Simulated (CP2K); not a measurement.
## Core excitations of fluorobenzene

Wanted: line positions and strengths at the F K edge of fluorobenzene.

Method: linear-response TDDFT with core-valence separation, all-electron GAPW, in CP2K 2026.2.

## Step 1: The structure

Bond lengths: F1–C2 1.340 Å, C2–C3 1.391 Å, C3–C4 1.395 Å, C4–C5 1.397 Å, C5–C6 1.397 Å, C2–C7 1.391 Å, C6–C7 1.395 Å, C3–H8 1.085 Å, C4–H9 1.087 Å, C5–H10 1.088 Å, C6–H11 1.087 Å, C7–H12 1.085 Å. Angles: F1–C2–C3 119.5°, F1–C2–C7 119.5°, C3–C2–C7 121.0°, C2–C3–C4 119.5°, C2–C3–H8 119.7°, C4–C3–H8 120.8°, C3–C4–C5 119.9°, C3–C4–H9 120.0°, C5–C4–H9 120.1°, C4–C5–C6 120.2°, C4–C5–H10 119.9°, C6–C5–H10 119.9°, C5–C6–C7 119.9°, C5–C6–H11 120.1°.

## Step 2: Relaxing the start structure

The start structure is a rough guess, built from the bonding pattern.

Input file run.inp:

```
&GLOBAL
  PROJECT mol
  RUN_TYPE GEO_OPT
  PRINT_LEVEL LOW
  PREFERRED_DIAG_LIBRARY SCALAPACK
&END GLOBAL
&MOTION
  &GEO_OPT
    OPTIMIZER BFGS
    MAX_ITER 60
    MAX_FORCE 6.0E-4
    MAX_DR 6.0E-3
    RMS_DR 3.0E-3
  &END GEO_OPT
&END MOTION
&FORCE_EVAL
  &DFT
    BASIS_SET_FILE_NAME BASIS_MOLOPT_UZH
    POTENTIAL_FILE_NAME POTENTIAL_UZH
    CHARGE 0
    &MGRID
      CUTOFF 320
      REL_CUTOFF 40
    &END MGRID
    &SCF
      EPS_SCF 1.0E-6
      MAX_SCF 60
    &END SCF
    &XC
      &XC_FUNCTIONAL PBE
      &END XC_FUNCTIONAL
    &END XC
  &END DFT
  &SUBSYS
    &CELL
      ABC 12 12 12
      PERIODIC XYZ
    &END CELL
    &TOPOLOGY
      &CENTER_COORDINATES
      &END CENTER_COORDINATES
    &END TOPOLOGY
    &COORD
      F     2.491600    1.034100    0.122300
      C     1.255600    0.521100    0.061600
      C     0.159300    1.376700    0.046500
      C    -1.127600    0.842900   -0.016600
      C    -1.305300   -0.541700   -0.064100
      C    -0.198000   -1.393100   -0.048400
      C     1.088600   -0.858700    0.014700
      H     0.314700    2.449900    0.084000
      H    -1.990800    1.503400   -0.028900
      H    -2.308700   -0.958200   -0.113300
      H    -0.338800   -2.470200   -0.085400
      H     1.959300   -1.506100    0.027600
    &END COORD
    &KIND F
      BASIS_SET TZV2P-MOLOPT-PBE-GTH-q7
      POTENTIAL GTH-PBE-q7
    &END KIND
    &KIND C
      BASIS_SET TZV2P-MOLOPT-PBE-GTH-q4
      POTENTIAL GTH-PBE-q4
    &END KIND
    &KIND H
      BASIS_SET TZV2P-MOLOPT-PBE-GTH-q1
      POTENTIAL GTH-PBE-q1
    &END KIND
  &END SUBSYS
&END FORCE_EVAL
```

Launch:

```
> OMP_NUM_THREADS=4 cp2k.psmp -i run.inp -o run.out
```

Numbers of over 12 decimals in the logs are rounded to 6 here.

The program printed:

```text
 [... set-up and first SCF ...]
    15 DIIS/Diag.  0.61E-06    0.8     0.00000037       -61.3328410451 -1.97E-11
  *** SCF run converged in    15 steps ***
  Electronic density on regular grids:        -36.0000001337       -0.0000001337
  Core density on regular grids:               35.9999999976       -0.0000000024
  Total charge density on r-space grids:       -0.0000001361
  Total charge density g-space grids:          -0.0000001361
  Overlap energy of the core charge distribution:               3.14901e-06
[...]
Total charge density on r-space grids:        0.0000015433
  Total charge density g-space grids:           0.0000015433
  Overlap energy of the core charge distribution:               2.93867e-06
  Self energy of the core charge distribution:               -151.375095
  Core Hamiltonian energy:                                     45.525618
  Hartree energy:                                              61.363884
  Exchange-correlation energy:                                -16.848542
  Total energy:                                               -61.334133
 ENERGY| Total FORCE_EVAL ( QS ) energy [hartree]            -61.334133
```

Run time: 7.9 min. Hardware: 4 threads of Arm Neoverse V1, shared host; peak memory 1.1 GiB; 21 min of CPU time.

The optimisation converged. Bond lengths (Å): F1–C2 1.370, C2–C3 1.391, C2–C7 1.392, C3–C4 1.399, C4–C5 1.399, C5–C6 1.398, C6–C7 1.399, C–H 1.089.

## Step 3: F K edge, PBEh(45%), aug-cc-pVDZ

One atom of each bonding pattern is excited: F1 (bonded to C).

Input file run.inp:

```
&GLOBAL
  PROJECT mol
  RUN_TYPE ENERGY
  PRINT_LEVEL LOW
  PREFERRED_DIAG_LIBRARY SCALAPACK
&END GLOBAL
&FORCE_EVAL
  &DFT
    BASIS_SET_FILE_NAME EMSL_BASIS_SETS
    POTENTIAL_FILE_NAME POTENTIAL
    AUTO_BASIS RI_XAS MEDIUM
    CHARGE 0
    &MGRID
      CUTOFF 300
      REL_CUTOFF 50
      NGRIDS 5
    &END MGRID
    &QS
      METHOD GAPW
    &END QS
    &POISSON
      PERIODIC NONE
      PSOLVER WAVELET
    &END POISSON
    &SCF
      SCF_GUESS ATOMIC
      EPS_SCF 1.0E-07
      MAX_SCF 60
    &END SCF
    &XC
      &XC_FUNCTIONAL
        &HYB_GGA_XC_PBEH
          _BETA 0.45
        &END HYB_GGA_XC_PBEH
      &END XC_FUNCTIONAL
      &HF
        FRACTION 0.45
        &MEMORY
          MAX_MEMORY 6000
        &END MEMORY
      &END HF
    &END XC
    &XAS_TDP
      &DONOR_STATES
        DEFINE_EXCITED BY_INDEX
        ATOM_LIST 1
        STATE_TYPES 1s
        N_SEARCH 7
        LOCALIZE
      &END DONOR_STATES
      TAMM_DANCOFF T
      N_EXCITED 30
      GRID F 150 200
      &KERNEL
        RI_REGION 3
        &XC_FUNCTIONAL
          &HYB_GGA_XC_PBEH
            _BETA 0.45
          &END HYB_GGA_XC_PBEH
        &END XC_FUNCTIONAL
        &EXACT_EXCHANGE
          FRACTION 0.45
        &END EXACT_EXCHANGE
      &END KERNEL
    &END XAS_TDP
    &LOCALIZE
    &END LOCALIZE
  &END DFT
  &SUBSYS
    &CELL
      ABC 13 13 13
      PERIODIC NONE
    &END CELL
    &TOPOLOGY
      &CENTER_COORDINATES
      &END CENTER_COORDINATES
    &END TOPOLOGY
    &COORD
      F     2.483115    1.092672    0.128910
      C     1.230690    0.540120    0.062790
      C     0.128260    1.388549    0.041027
      C    -1.147284    0.818780   -0.026161
      C    -1.300735   -0.570862   -0.070467
      C    -0.173130   -1.397625   -0.043783
      C     1.111074   -0.846086    0.023581
      H     0.275863    2.466584    0.078314
      H    -2.023766    1.466307   -0.041438
      H    -2.297058   -1.007716   -0.125412
      H    -0.290104   -2.480899   -0.073963
      H     2.003075   -1.469823    0.046604
    &END COORD
    &KIND F
      BASIS_SET aug-cc-pVDZ
      POTENTIAL ALL
    &END KIND
    &KIND C
      BASIS_SET aug-cc-pVDZ
      POTENTIAL ALL
    &END KIND
    &KIND H
      BASIS_SET aug-cc-pVDZ
      POTENTIAL ALL
    &END KIND
  &END SUBSYS
&END FORCE_EVAL
```

The program printed:

```text
[banner, memory and clock lines left out]
 [... set-up lines ...]
 [... banner ...]
 TOTAL NUMBERS AND MAXIMUM NUMBERS
  Total number of            - Atomic kinds:                                   3
                             - Atoms:                                         12
                             - Shell sets:                                    81
                             - Shells:                                        88
                             - Primitive Cartesian functions:                154
                             - Cartesian basis functions:                    220
                             - Spherical basis functions:                    206
  Maximum angular momentum of the orbital basis functions:                     2
 SCF PARAMETERS         Density guess:                                    ATOMIC
                        max_scf:                                              60
                        max_scf_history:                                       0
                        max_diis:                                              4
                        eps_scf:                                        1.00E-07
                        eps_scf_history:                                0.00E+00
                        eps_diis:                                       1.00E-01
                        eps_eigval:                                     1.00E-05
                        level_shift [a.u.]:                             0.000000
                        Mixing method:                           DIRECT_P_MIXING
                        No outer SCF
 Extrapolation method: initial_guess
 Number of electrons:                                                         50
 Number of occupied orbitals:                                                 25
 Number of molecular orbitals:                                                25
 Number of orbital functions:                                                206
 Number of independent orbital functions:                                    206
 SCF WAVEFUNCTION OPTIMIZATION
  Step     Update method      Time    Convergence         Total energy    Change
     1 P_Mix/Diag. 0.40E+00   11.6     3.35332584      -333.2227968122 -3.33E+02
     2 P_Mix/Diag. 0.40E+00    2.3     1.94362950      -332.1611107284  1.06E+00
     3 P_Mix/Diag. 0.40E+00    2.3     1.14551931      -331.6754736146  4.86E-01
     4 P_Mix/Diag. 0.40E+00    2.3     0.68970444      -331.4417645881  2.34E-01
     5 P_Mix/Diag. 0.40E+00    2.3     0.43228548      -331.3229633566  1.19E-01
     6 P_Mix/Diag. 0.40E+00    2.3     0.28561213      -331.2596253075  6.33E-02
     7 P_Mix/Diag. 0.40E+00    2.3     0.18799248      -331.2245745933  3.51E-02
     8 P_Mix/Diag. 0.40E+00    2.3     0.12326501      -331.2046459387  1.99E-02
     9 P_Mix/Diag. 0.40E+00    2.2     0.08054309      -331.1931020976  1.15E-02
    10 DIIS/Diag.  0.85E-03    2.3     0.05971166      -331.1863318384  6.77E-03
    11 DIIS/Diag.  0.35E-04    2.3     0.00012210      -331.1764179493  9.91E-03
    12 DIIS/Diag.  0.17E-04    2.3     0.00013378      -331.1764179551 -5.80E-09
    13 DIIS/Diag.  0.12E-04    2.2     0.00003752      -331.1764179560 -8.50E-10
    14 DIIS/Diag.  0.12E-05    2.2     0.00000497      -331.1764179562 -2.32E-10
    15 DIIS/Diag.  0.59E-06    2.3     0.00000390      -331.1764179562 -7.73E-12
    16 DIIS/Diag.  0.52E-06    2.3     0.00000082      -331.1764179562 -1.36E-12
    17 DIIS/Diag.  0.13E-06    2.3     0.00000034      -331.1764179562  1.14E-13
    18 DIIS/Diag.  0.29E-07    2.3     0.00000007      -331.1764179562  1.71E-13
  *** SCF run converged in    18 steps ***
  Electronic density on regular grids:        -35.7449492533       14.2550507467
  Core density on regular grids:               50.0000000000       -0.0000000000
  Hard and soft densities (Lebedev):         -258.3208582096     -244.0658081454
  Total Rho_soft + Rho1_hard - Rho1_soft      -49.9999993175
  Total charge density (r-space):               0.0000006825
  Total Rho_soft + Rho0_soft (g-space):         0.0000005295
  Overlap energy of the core charge distribution:               1.17322e-05
  Self energy of the core charge distribution:               -286.292239
  Core Hamiltonian energy:                                    -46.486576
  Hartree energy:                                              94.159501
  Exchange-correlation energy:                                 -9.536351
  Hartree-Fock Exchange energy:                               -19.304238
  GAPW| Exc from hard and soft atomic rho1:                   -15.658755
  GAPW| local Eh = 1 center integrals:                        -48.057771
  Total energy:                                              -331.176418
  !===========================================================================!
  !                              XAS TDP                                      !
  !    Starting TDDFPT driven X-rays absorption spectroscopy calculations     !
  !===========================================================================!
  # Create and initialize the XAS_TDP environment
 LOCALIZE| The spread relative to a set of orbitals is computed
 LOCALIZE| Orbitals to be localized: Those with index between          1 and        7
 LOCALIZE| Spread defined by the Berry phase operator
 LOCALIZE| Optimal unitary transformation generated by Jacobi algorithm
  XAS_TDP| Reference calculation: Restricted Closed-Shell Kohn-Sham
  XAS_TDP| Tamm-Dancoff Approximation (TDA): On
  XAS_TDP| Transition Dipole Representation: VELOCITY
  XAS_TDP| EPS_PGF_XAS: 1.0E-05 (= EPS_PGF_ORB)
  XAS_TDP| EPS_FILTER: 1.0E-10
  XAS_TDP| Radial Grid(s) Info: Kind,  na,  nr
                                   F, 150, 200
  XAS_TDP| RI Region's Radius:  3.00 Ang
  XAS_TDP| XC Kernel Functional(s) used for the kernel:
 [... set-up lines ...]
  XAS_TDP| Exact Exchange Kernel: Yes
  EXACT_EXCHANGE| Scale: 0.450
  EXACT_EXCHANGE| Potential : Coulomb
  EXACT_EXCHANGE| EPS_SCREENING: 1.0E-08
  XAS_TDP| Overlap matrix occupation:  1.00
  # Localizing core orbitals for better identification
    Spread Functional     sum_in -w_i ln(|z_in|^2)    sum_in w_i(1-|z_in|^2)
                          sum_in w_i(1-|z_in|^2)/n
    Initial Spread (Berry) :                 3.8495088061        3.7467611985
                                             0.5352515998
    Localization by iterative Jacobi rotation
    Localization  for spin   1 converged in      3 iterations
    Spread Functional     sum_in -w_i ln(|z_in|^2)    sum_in w_i(1-|z_in|^2)
                          sum_in w_i(1-|z_in|^2)/n
    Total Spread (Berry) :                   0.6324255471        0.6317730925
                                             0.0902532989
  # Diagonalize localized MOs wrt the KS matrix in the subspace of each excited
    atom for better donor state identification.
  # Assign the relevant subset of the    7  lowest energy MOs to excited atoms
                    Associated    Associated        Distance to   MO spread (Ang^2)
  Spin  MO index    atom index     atom kind    MO center (Ang)   -w_i ln(|z_ij|^2)
     1         1             1             F          7.357E-05           1.171E-02
  # Integrating the xc kernel on the atomic grids ...
      Excited atom, natoms in RI_REGION:
                 1                    6
  # Computing the RI 3-center Coulomb integrals ...
  # Computing the RI 3-center Exchange integrals for batch    1(/   1) of 1 atoms of kind: F
  # Start of calculations for donor state of type 1s for atom   1 of kind F
    The following localized MO(s) have been associated with the donor state(s)
    based on the overlap with the components of a minimal STO basis:
                                             Spin   MO index     overlap(sum)
                                                1          1          0.99742
    The next best overlap for spin 1 is 0.00000 for MO with index    1
    Mulliken population analysis retricted to the associated MO(s) yields:
                                                  Spin  MO index     charge
                                                     1         1      0.998
    Calculations done:
    First singlet XAS excitation energy (eV):                683.393191
  !===========================================================================!
  !     End of TDDFPT driven X-rays absorption spectroscopy calculations      !
  !===========================================================================!
 ENERGY| Total FORCE_EVAL ( QS ) energy [hartree]           -331.176418
```

Run time: 56 s. Hardware: 4 threads; peak memory 2.3 GiB.

206 basis functions. The leading line of an atom is its first one with 35 % of the strongest within 2.5 eV of its lowest line over the strength cut. The first lines with a strength over 0.0015, states within 0.01 eV together:

```tsv
atom	energy (eV)	states	strength, one atom
F1 (bonded to C)	683.39	1	0.0071
	683.59	1	0.0296
	684.62	1	0.0040
	685.52	1	0.0034
	686.12	1	0.0029
	686.22	1	0.0021
	686.96	1	0.0019
```

On this uncorrected scale the thresholds (GW2X ionisation energy less its shift, from the run below) lie at F1 686.1 eV; lines above them are discretised continuum.

Broadened with Gaussians of full width 0.5 eV, alike atoms added (oscillator strength per eV; rows of zeros left out):

```tsv
E (eV)	sum
683.00	0.004
683.25	0.026
683.50	0.062
683.75	0.045
684.00	0.009
684.25	0.002
684.50	0.006
684.75	0.006
685.00	0.003
685.25	0.005
685.50	0.007
685.75	0.006
686.00	0.010
686.25	0.009
686.50	0.003
686.75	0.004
687.00	0.008
687.25	0.009
687.50	0.006
687.75	0.002
688.00	0.002
688.25	0.005
688.50	0.004
688.75	0.001
689.00	0.002
689.25	0.002
689.50	0.001
689.75	0.005
690.00	0.018
690.25	0.018
690.50	0.005
```

## Step 4: GW2X correction, F K edge

Changed: GW2X switched on. The orbitals of the earlier run with this functional and basis are copied in, so most of the SCF is skipped.

run.inp, as its differences from that of step 3:

```diff
@@ -25,3 +25,3 @@
     &SCF
-      SCF_GUESS ATOMIC
+      SCF_GUESS RESTART
       EPS_SCF 1.0E-07
@@ -64,2 +64,4 @@
       &END KERNEL
+      &GW2X
+      &END GW2X
     &END XAS_TDP
```

The program printed:

```text
 [... SCF ...]
 Total energy:                                              -331.176418
 [...]
  # Start of calculations for donor state of type 1s for atom   1 of kind F
    The following localized MO(s) have been associated with the donor state(s)
    based on the overlap with the components of a minimal STO basis:
                                             Spin   MO index     overlap(sum)
                                                1          1          0.99742
    The next best overlap for spin 1 is 0.00000 for MO with index    1
    Mulliken population analysis retricted to the associated MO(s) yields:
                                                  Spin  MO index     charge
                                                     1         1      0.998
    - GW2X correction for donor MO with spin  1 and MO index    1:
                             iteration                convergence (eV)
                                     1                       19.052214
                                     2                        4.906546
                                     3                        0.111734
                                     4                        0.000048
      Final GW2X shift for this donor MO (eV):   6.218776
    Calculations done:
    First singlet XAS excitation energy (eV):                689.611967
    Ionization potentials for XPS (GW2X):                    692.310330
  !===========================================================================!
  !     End of TDDFPT driven X-rays absorption spectroscopy calculations      !
  !===========================================================================!
 ENERGY| Total FORCE_EVAL ( QS ) energy [hartree]           -329.575380
```

The job ended after 18 s (4 threads; peak memory 2.4 GiB; 55 s of CPU time).

The closing ENERGY line (-329.575 Ha) differs from the SCF total energy (-331.176 Ha); it is printed after the GW2X step and isn't used here.

Against PBEh(45%) in aug-cc-pVDZ, the leading line moves by +6.22 eV, to 689.81 eV.

```tsv
atom	GW2X shift (eV)	core ionisation energy (eV)	leading line (eV)	term value (eV)
F1	6.22	692.31	689.81	2.50
```

[end of part 1 of 2]

[Banner, clock and machine lines of the logs are left out without a mark of their own.]

[Logs are printed without paths, hosts, clocks, repeated set-up lines and the standing remarks that a program may print on its own settings, such as how far it seeks lower states.]

[Hosts, paths, dates, database ids (printed as entryN), source tags and the programs' standing remarks are cut or masked in the printed files.]
